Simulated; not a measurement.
**1T-MgF2 bilayer (AB) in a perpendicular field**

What dipole does a perpendicular field induce in the 1T-MgF2 bilayer (AB), and does the gap follow? A positive field points along +c.

Calculated with an electronic-structure code; plane-wave DFT, PBE-D4, built-in PAW.

## Step 1: The structure

The cell holds 6 atoms: 4 F and 2 Mg. Its edges and angles: a = 3.100 Å, b = 3.100 Å, c = 24.278 Å, α = 90.0°, β = 90.0°, γ = 120.0°. Regions: layer 1: 1T-MgF2, 3 atoms (2 F and 1 Mg); layer 2: 1T-MgF2, 3 atoms (2 F and 1 Mg). Vacuum lies along c.

## Step 2: Relaxation

The starting cell is a guess, so the in-plane lattice and the atoms are relaxed first, with the slab cut off from its images along the normal. The program lengthens the vector along the normal by itself, so c and the volume that it reports differ from the typed ones.

input.yaml

```yaml
crystal:
  lattice:
    - [3.1, 0.0, 0.0]
    - [-1.55, 2.6846787517, 0.0]
    - [0.0, 0.0, 24.277708764]
  atoms:
    - { symbol: F, position: [0.6666666667, 0.3333333333, 0.370710436] }
    - { symbol: Mg, position: [0.0, 0.0, 0.4075519353] }
    - { symbol: F, position: [0.3333333333, 0.6666666667, 0.4443934346] }
    - { symbol: F, position: [0.0, 0.0, 0.5556065654] }
    - { symbol: Mg, position: [0.3333333333, 0.6666666667, 0.5924480647] }
    - { symbol: F, position: [0.6666666667, 0.3333333333, 0.629289564] }
  periodic: [true, true, false]
kpoints:
  mp_grid: { grid: [12, 12, 1] }
hamiltonian:
  xc: pbe
  dispersion: d4
scf:
  occupations: { method: fermi_dirac, width: 0.05 }
  convergence: { dr2_threshold: 1.0e-09 }
relax:
  f_tol: 0.004
  max_steps: 90
  cell: {}
output:
  write_potential: true
  write_density: true
  volumetric_format: npy
```

Started as:

```
dft run input.yaml --threads 2 --pin off --max-ram 3072MiB --backend cpu --events-out ev --progress --plain --runs-dir out
```

Numbers of over 12 decimals in the logs are rounded to 6 here.

Log:

```text
Warning: crystal.periodic: the lattice vector that does not repeat stood 0.000° off the slab's normal, 24.278 Å along it as the deck builds it. The run solves the slab on a vector along the normal, 36.355 Å long, with every atom where it was (on the deck's vector they left 18.00 Å outside them, and the widest stretch free of ions among them is 2.70 Å). A fractional position that the run reports is one of the run's ce [...]
Warning: relax.cell: scf.convergence.dr2_threshold = 1e-9 eV is looser than the 2.26446025551e-10 eV advised for a relaxation that steers and ends on the stress (1e-10 eV for each atom of the cell: 6, times the square of relax.cell.stress_2d_tol = 0.05 N/m over 16.3 Å (the atoms' height at the walk's start and 5 Å past either face), 3.072e-2 GPa, over a crystal's default 0.05). What an SCF threshold leaves in a stress goes as its square root, and in the free energy as the threshold itself, and one threshold admits the most on a small cell: [figures from the program's tests cut] Set scf.convergence.dr2_threshold to 2.26446025551e-10 eV or tighter. [rest of the remark cut]
crystal.periodic: the lattice vector that does not repeat stood 0.000° off the slab's normal, 24.278 Å along it as the deck builds it. The run solves the slab on a vector along the normal, 36.355 Å long, with every atom where it was (on the deck's vector they left 18.00 Å outside them, and the widest stretch free of ions among them is 2.70 Å). A fractional position that the run reports is one of the run's cell, which [...]
Engine: dft, aarch64-unknown-linux-gnu
Pseudopotentials: kind: paw
Pseudopotential: F, paw, valence charge 7, recommended cutoff 420 eV (normal), F.paw
Pseudopotential: Mg, paw, valence charge 10, recommended cutoff 420 eV (normal), Mg.paw
Functional definition: PBE
  parameter kappa = 0.804
  parameter beta = 0.066725
  exchange = pbe_x(kappa = kappa, mu = beta*pi^2/3)
  correlation = pbe_c(beta = beta)
Crystal: 6 atoms, lattice volume = 302.568 Å³
Basis set: ecut = 420 eV, 5917 PW (Γ), exchange–correlation on 48×48×500 points (8 copies of the dense FFT grid, shifted against one another)
Bands: 30, of which v1, the nominal top of the filled ones, is band 24 counted from 1 (23 counted from 0)
Symmetry: 12 space group operations
Space group: P-3m1 (ITA 164), of the structure as read, at distance tolerance 6.7e-5 Å
k-points: 19 of 144
Non-local potential: F, projectors of the file, l = 0: 2, l = 1: 2, l = 2: 1
Non-local potential: Mg, projectors of the file, l = 0: 3, l = 1: 2, l = 2: 1
PAW form: soft (Blöchl's): semilocal exchange-correlation on the pseudo side does not see the compensation charge
PAW one-centre angular grid: F, 110 points (default); XC on 64 Gauss nodes
PAW one-centre angular grid: Mg, 110 points (default); XC on 64 Gauss nodes
Initial density: superposition of atomic densities (neutral atoms: chi_scale 0, normalization atom), corrected by the library's trained network
Initial wavefunctions: pseudopotential atomic-orbital guess
Functional: x = pbe(κ = 0.804, μ = 0.219515), c = pbe(β = 0.066725)
SCF iter   1: F=—  HF=-7090.835871 eV  |F-HF|=—  |Δ(HF+E_count)|=         —  Δρ=6.72e-4  dr2=1.09e-3  ethr=1.77e-3  ⟨swp⟩=11.2  Hψ=3484  notcnv=0
preconditioner: auto → Resta (q_TF=auto, 2.007 Å⁻¹)  ε∞=1.5  [insulator: Δε(μ)=7.237 eV  Ē_g=17.584 eV  σ=0.050 eV  W_gap=1.00  n_scr=22 (ndim 8)  ℏωp=12.1 eV  f_vac=0.756  D(μ)=0.00/eV (n_scr^D=0)  ε∞_Penn≈1.5  vacuum switching on, ρ_ref=2.2e-2 e/Å³]
SCF iter   2: F=—  HF=-7090.836423 eV  |F-HF|=—  |Δ(HF+E_count)|=   5.52e-4  Δρ=3.22e-4  dr2=2.00e-4  ethr=2.28e-6  ⟨swp⟩=4.1  Hψ=1698  notcnv=0  defer=21
SCF iter   3: F=—  HF=-7090.836576 eV  |F-HF|=—  |Δ(HF+E_count)|=   1.53e-4  Δρ=1.76e-4  dr2=5.91e-5  ethr=4.17e-7  ⟨swp⟩=2.5  Hψ=949  notcnv=0  defer=21
SCF iter   4: F=—  HF=-7090.836631 eV  |F-HF|=—  |Δ(HF+E_count)|=   5.54e-5  Δρ=2.79e-5  dr2=1.74e-6  ethr=1.23e-7  ⟨swp⟩=2.6  Hψ=930  notcnv=0  defer=21
SCF iter   5: F=—  HF=-7090.836606 eV  |F-HF|=—  |Δ(HF+E_count)|=   2.49e-5  Δρ=1.12e-5  dr2=2.05e-7  ethr=3.62e-9  ⟨swp⟩=3.1  Hψ=1211  notcnv=0  defer=23
SCF iter   6: F=—  HF=-7090.836606 eV  |F-HF|=—  |Δ(HF+E_count)|=   7.20e-8  Δρ=3.40e-6  dr2=2.43e-8  ethr=4.28e-10  ⟨swp⟩=2.7  Hψ=1020  notcnv=0  defer=23
SCF iter   7: F=—  HF=-7090.836606 eV  |F-HF|=—  |Δ(HF+E_count)|=   1.04e-7  Δρ=1.03e-6  dr2=1.95e-9  ethr=5.05e-11  ⟨swp⟩=2.9  Hψ=1052  notcnv=0  defer=23
SCF iter   8: F=-7090.836606 eV  HF=-7090.836606 eV  |F-HF|=1.13e-9  |Δ(HF+E_count)|=   5.09e-8  Δρ=1.40e-7  dr2=4.25e-11  ethr=2.08e-12  ⟨swp⟩=10.3  Hψ=3865  notcnv=0
SCF 1 converged in 8 iterations: F = -7090.836606 eV  dr2 = 4.25e-11
  greatest PAW one-centre occupation: 1.000 electrons in one spin orbital (limit 2), on the Mg atom at site 4 (counted from 0), in its partial waves of l = 0
relax step   1: F+E_penalty+E_count = -7090.83660634 eV  Δ(F+E_penalty+E_count) = +0.000e0 eV  max|allowed force component| = 5.173e-1 eV/Å  Δτ_max = 0.0000 Å  P = +2.573 N/m  Ω = 302.568 Å³  fix = [c, alpha, beta]  reactions: c +0.000 N/m  (8 SCF iters, accepted)
Crystal: 6 atoms, lattice volume = 300.354 Å³
Basis set: ecut = 420 eV, 5845 PW (Γ), exchange–correlation on 48×48×500 points (8 copies of the dense FFT grid, shifted against one another)
Initial density: handed on by an earlier stage of this run
Initial wavefunctions: those handed on with the density
iter 1 solved again at ethr=3.03e-4 eV; its pass at ethr=3.10e-3 eV (dr2=1.45e-1 eV) is discarded
SCF iter   1: F=—  HF=-7090.905285 eV  |F-HF|=—  |Δ(HF+E_count)|=         —  Δρ=8.08e-3  dr2=1.46e-1  ethr=3.03e-4  ⟨swp⟩=2.6  Hψ=3753  notcnv=0
preconditioner: auto → Resta (q_TF=auto, 2.010 Å⁻¹)  ε∞=1.5  [insulator: Δε(μ)=7.263 eV  Ē_g=17.779 eV  σ=0.050 eV  W_gap=1.00  n_scr=22 (ndim 8)  ℏωp=12.1 eV  f_vac=0.766  D(μ)=0.00/eV (n_scr^D=0)  ε∞_Penn≈1.5  vacuum switching on, ρ_ref=2.3e-2 e/Å³]
SCF iter   2: F=—  HF=-7090.877805 eV  |F-HF|=—  |Δ(HF+E_count)|=   2.75e-2  Δρ=3.73e-3  dr2=2.33e-2  ethr=3.03e-4  ⟨swp⟩=3.7  Hψ=1058  notcnv=0
SCF iter   3: F=—  HF=-7090.879098 eV  |F-HF|=—  |Δ(HF+E_count)|=   1.29e-3  Δρ=1.01e-3  dr2=1.58e-3  ethr=4.85e-5  ⟨swp⟩=3.7  Hψ=1162  notcnv=0  defer=2
SCF iter   4: F=—  HF=-7090.879348 eV  |F-HF|=—  |Δ(HF+E_count)|=   2.50e-4  Δρ=5.03e-4  dr2=3.70e-4  ethr=3.30e-6  ⟨swp⟩=3.0  Hψ=1091  notcnv=0  defer=3
SCF iter   5: F=—  HF=-7090.879276 eV  |F-HF|=—  |Δ(HF+E_count)|=   7.12e-5  Δρ=5.18e-5  dr2=4.67e-6  ethr=7.72e-7  ⟨swp⟩=2.5  Hψ=925  notcnv=0  defer=3
[...]
relax step   4: F+E_penalty+E_count = -7090.88719068 eV  Δ(F+E_penalty+E_count) = +1.297e-4 eV  max|allowed force component| = 7.264e-3 eV/Å  Δτ_max = 0.0096 Å  P = +0.087 N/m  Ω = 303.648 Å³  energy of the carried Pulay correction = -1.015e-3 eV  fix = [c, alpha, beta]  reactions: c +0.000 N/m  (7 SCF iters, accepted)
[...]
relax step   5: F+E_penalty+E_count = -7090.88690178 eV  Δ(F+E_penalty+E_count) = +2.889e-4 eV  max|allowed force component| = 1.530e-3 eV/Å  Δτ_max = 0.0048 Å  P = +0.019 N/m  Ω = 304.016 Å³  energy of the carried Pulay correction = -1.359e-3 eV  fix = [c, alpha, beta]  reactions: c +0.000 N/m  (6 SCF iters, accepted)
[...]
relax step   6: F+E_penalty+E_count = -7090.88830558 eV  Δ(F+E_penalty+E_count) = -1.404e-3 eV  max|allowed force component| = 1.489e-3 eV/Å  Δτ_max = 0.0000 Å  P = +0.064 N/m  Ω = 304.016 Å³  fix = [c, alpha, beta]  reactions: c +0.000 N/m  stress off target by 6.42e-2 N/m on what of the cell is left free  SCF on the basis re-selected at this cell (its energy is not comparable with the rows above)  (5 SCF iters)
[...]
relax step   7: F+E_penalty+E_count = -7090.88812353 eV  Δ(F+E_penalty+E_count) = +1.820e-4 eV  max|allowed force component| = 1.493e-4 eV/Å  Δτ_max = 0.0015 Å  P = +0.005 N/m  Ω = 304.223 Å³  energy of the carried Pulay correction = -1.949e-4 eV  fix = [c, alpha, beta]  reactions: c +0.000 N/m  (5 SCF iters, accepted)
iter 1 solved again at ethr=1.70e-7 eV; its pass at ethr=3.10e-3 eV (dr2=8.17e-5 eV) is discarded
SCF iter   1: F=—  HF=-7090.888148 eV  |F-HF|=—  |Δ(HF+E_count)|=         —  Δρ=8.41e-6  dr2=8.61e-9  ethr=1.70e-7  ⟨swp⟩=6.4  Hψ=6126  notcnv=0
eigensolver tolerance schedule: the retry pair's looser diagonalisation over-reported the residual by 9481.25 of it (diagonalisation noise at 1.09 of the residual, at the tolerance the schedule requests for it); recorded, not acted on — ethr = c·dr2/N_el stays at c = 1.0e-1
preconditioner: auto → Resta (q_TF=auto, 2.006 Å⁻¹)  ε∞=1.5  [insulator: Δε(μ)=7.155 eV  Ē_g=17.631 eV  σ=0.050 eV  W_gap=1.00  n_scr=22 (ndim 8)  ℏωp=12.0 eV  f_vac=0.759  D(μ)=0.00/eV (n_scr^D=0)  ε∞_Penn≈1.5  vacuum switching on, ρ_ref=2.3e-2 e/Å³]
SCF iter   2: F=—  HF=-7090.888238 eV  |F-HF|=—  |Δ(HF+E_count)|=   9.02e-5  Δρ=4.16e-6  dr2=2.13e-9  ethr=1.79e-11  ⟨swp⟩=4.4  Hψ=1748  notcnv=0
iter 3 met the thresholds in force, and the SCF goes on: an eigenvalue changes by 31.54 meV, over its tolerance of 1.11 meV (output.eigenvalues, Limitations)
SCF iter   3: F=-7090.888273 eV  HF=-7090.888266 eV  |F-HF|=6.73e-6  |Δ(HF+E_count)|=   2.83e-5  Δρ=1.35e-6  dr2=7.23e-10  ethr=2.08e-12  ⟨swp⟩=20.1  Hψ=5447  notcnv=0
iter 4 met the thresholds in force, and the SCF goes on: an eigenvalue changes by 3.29 meV, over its tolerance of 1.01 meV (output.eigenvalues, Limitations)
SCF iter   4: F=-7090.888273 eV  HF=-7090.888272 eV  |F-HF|=8.82e-7  |Δ(HF+E_count)|=   5.85e-6  Δρ=2.83e-7  dr2=1.81e-11  ethr=1.51e-12  ⟨swp⟩=12.3  Hψ=4234  notcnv=0
Mixer restart at iter 4: flushing history
SCF iter   5: F=-7090.888273 eV  HF=-7090.888273 eV  |F-HF|=3.19e-10  |Δ(HF+E_count)|=   8.82e-7  Δρ=1.36e-7  dr2=3.29e-11  ethr=1.00e-12  ⟨swp⟩=10.1  Hψ=3760  notcnv=0
SCF 8 converged in 5 iterations: F = -7090.888273 eV  dr2 = 3.29e-11
relax step   8: F+E_penalty+E_count = -7090.88827287 eV  Δ(F+E_penalty+E_count) = -1.493e-4 eV  max|allowed force component| = 1.609e-4 eV/Å  Δτ_max = 0.0000 Å  P = +0.008 N/m  Ω = 304.223 Å³  fix = [c, alpha, beta]  reactions: c +0.000 N/m  stress off target by 7.90e-3 N/m on what of the cell is left free  SCF on the basis re-selected at this cell (its energy is not comparable with the rows above)  (5 SCF iters)
basis re-selected at this cell: Δ(F+E_penalty+E_count) = -1.493e-4 eV, ΔP = +0.003 N/m vs the last step (what re-selecting the basis moved, of the pressure what is left beyond the Pulay correction that the steps carried, after the strain that the cell walked since its last selection, with what the two solves' SCF thresholds leave and, on support functions, any second-order correction that the steps lacked; it is no m [...]
WARN: The output density's exchange-correlation potential varies sharply where the density is thin. Do not read a vacuum level from v_tot or v_xc, or from such a field of the output density. On a cell that repeats whose density bears no net charge and no dipole along the vacuum's axis use v_es (v_loc + v_h of the components); under efield.dipole_correction with no amplitude use v_es + v_field, which holds any externa [...]
SCF converged after 5 iterations
an eigenvalue changed by more than its tolerance at an iteration that met the thresholds in force, so the SCF went on 2 times, its first undamped step at iteration 4: the last check found none over its tolerance
Free energy (F): -7090.888273 eV
Harris-Foulkes:  -7090.888273 eV  (|F-HF|=3.19e-10)
Internal energy: -7090.888273 eV  (E = F + TS)
E sigma→0 (E₀):  -7090.888273 eV
Fermi energy:    -5.974128 eV
--- Per-component energies (eV) ---
  E_band       = -1388.375495
  E_kinetic    = 985.408571
  E_local      = -165949.890064  (includes V_loc(G=0)·N_el)
  E_nonlocal   = 483.325812
  E_hartree    = 81950.740081
  E_xc         = -380.395571
  E_vxc        = -488.049602  (∫ρ·V_xc dr)
  E_paw        = -1387.511312  (= ΣΔE_a)
  E_vpaw       = -320.658931  (= ΣTr[D̂ρ^β])
  E_aug_tail   = 0.008367  (compensation charges beyond the density's cutoff)
  E_ewald      = 77207.826006
  E_disp       = -0.400163  (pairwise vdW)
  E_smearing   = -0.000000  (= −TS)
  E_closure    = 0.000000  (closes the sum)
  Σ components = -7090.888273   (vs F -7090.888273, Δ=0.00e0)
--- Forces (eV/Å), atoms counted from 1 ---
  atom   1  F     -0.00000000    -0.00000000     0.00014191
  atom   2  Mg    -0.00000000    -0.00000000     0.00012648
  atom   3  F     -0.00000000     0.00000000     0.00016086
  atom   4  F      0.00000000    -0.00000000    -0.00016086
  atom   5  Mg     0.00000000     0.00000000    -0.00012648
  atom   6  F      0.00000000     0.00000000    -0.00014191
  max |Σ_I F_I| component: 2.31e-18 eV/Å
--- 2D stress c σ (N/m, compression-positive) ---
        0.007896       0.000000       0.000000
        0.000000       0.007896      -0.000000
        0.000000      -0.000000       0.000000
  P = ½ c Tr σ = 0.0079 N/m
--- Band table (eV; the first three rows and the last of 19) ---
  k-point 0: bands = [... 20 lower, -10.1799, -10.1388, -10.1388, -9.7317, -2.4885, -1.7604 (-1.7604°), -0.5447 (-0.5453°), 0.0676 (-0.0089°?), ... 2 higher]
  k-point 1: bands = [... 20 lower, -10.1937, -10.1486, -10.0796, -9.6869, -2.2413, -1.5548 (-1.5548°), -0.4036 (-0.4042°), 0.2196 (0.1377°?), ... 2 higher]
  k-point 2: bands = [... 20 lower, -10.2321, -10.1773, -9.9104, -9.6428, -1.5717, -0.9862 (-0.9862°), 0.0122 (0.0117°), 0.6700 (0.5744°?), ... 2 higher]
  k-point 18: bands = [... 20 lower, -10.0473, -10.0147, -10.0147, -9.9645, 3.8302, 3.8302, 3.9155, 4.3413, ... 2 higher]
  ° read free of the cell's end (the report's vacuum.weakly_bound_levels)
  °? not known for the slab's own: over its row's bound_up_to_ev there, or no deeper under its free states than its continued_xc_part_ev in size
--- Relaxed structure (6 steps of the walk, 6 accepted, 2 SCFs on fresh bases) ---
  F+E_penalty+E_count = -7090.88827287 eV   max|allowed force component| = 1.609e-4 eV/Å   (the final SCF, on the basis selected at the relaxed cell)
  cell:  # Å, volume = 304.2229 Å³
    - [3.108466, 0.0, 0]
    - [-1.554233, 2.692010, 0]
    - [0, 0, 36.355418]
  atoms:
    - { symbol: F, position: [0.666667, 0.333333, 0.248601] }
    - { symbol: Mg, position: [2.0220709233952094e-18, 0, 0.274488] }
    - { symbol: F, position: [0.333333, 0.666667, 0.300168] }
    - { symbol: F, position: [-2.95794934358138e-18, 0, 0.367620] }
    - { symbol: Mg, position: [0.333333, 0.666667, 0.393300] }
    - { symbol: F, position: [0.666667, 0.333333, 0.419187] }
```

Elapsed: 3.4 min, on 2 threads of Arm Neoverse N1, shared host; peak memory 0.56 GiB.

Relaxation path:

```csv
step,energy less that of the first step (eV),largest force component (eV/Å),volume (Å³)
1,0.0000,0.5173,302.57
2,-0.0426,0.1977,300.35
3,-0.0507,0.0478,302.53
4,-0.0506,0.0073,303.65
5,-0.0503,0.0015,304.02
6*,-0.0517,0.0015,304.02
7,-0.0515,0.0001,304.22
8*,-0.0517,0.0002,304.22
```

Relaxation steps marked * repeat the geometry before them on a plane-wave basis chosen anew for their cell, so energy and pressure can jump there.

The run keeps the 12 symmetry operations that it works with, so distortions that break them were not tested.

```csv
cell as run,before,after,change
a (Å),3.100,3.108,+0.3 %
b (Å),3.100,3.108,+0.3 %
```

The atoms that moved most (Å, along periodic axes as changes of fractional coordinates times the final cell, across vacuum about the mean position):

```csv
atom,dx,dy,dz,length
F3,0.000,0.000,0.124,0.124
F4,0.000,0.000,-0.124,0.124
Mg5,0.000,0.000,-0.085,0.085
Mg2,0.000,0.000,0.085,0.085
F1,0.000,0.000,0.038,0.038
F6,0.000,0.000,-0.038,0.038
```

The relaxed structure:

```xyz
6
Lattice="3.1085 0.0000 0.0000 -1.5542 2.6920 0.0000 0.0000 0.0000 36.3554" Properties=species:S:1:pos:R:3
F     1.5542    0.8973    9.0380
Mg    0.0000    0.0000    9.9791
F     0.0000    1.7947   10.9127
F     0.0000    0.0000   13.3650
Mg    0.0000    1.7947   14.2986
F     1.5542    0.8973   15.2397
```

This step gave:

| Property | Result |
| --- | --- |
| gap on the k-mesh | 7.154 eV |

The lattice constant a goes from 3.100 to 3.108 Å.

[end of part 1 of 3]

[Logs are printed without paths, hosts, clocks, repeated set-up lines and the standing remarks that a program may print on its own settings, such as how far it seeks lower states.]

[Hosts, paths, dates, database ids (printed as entryN), source tags and the programs' standing remarks are cut or masked in the printed files.]

[Maps of the electrostatic potential energy from the program leave out the sawtooth potential of an applied field or a dipole correction, so their vacuum need not be flat; planar profiles and work functions include it.]
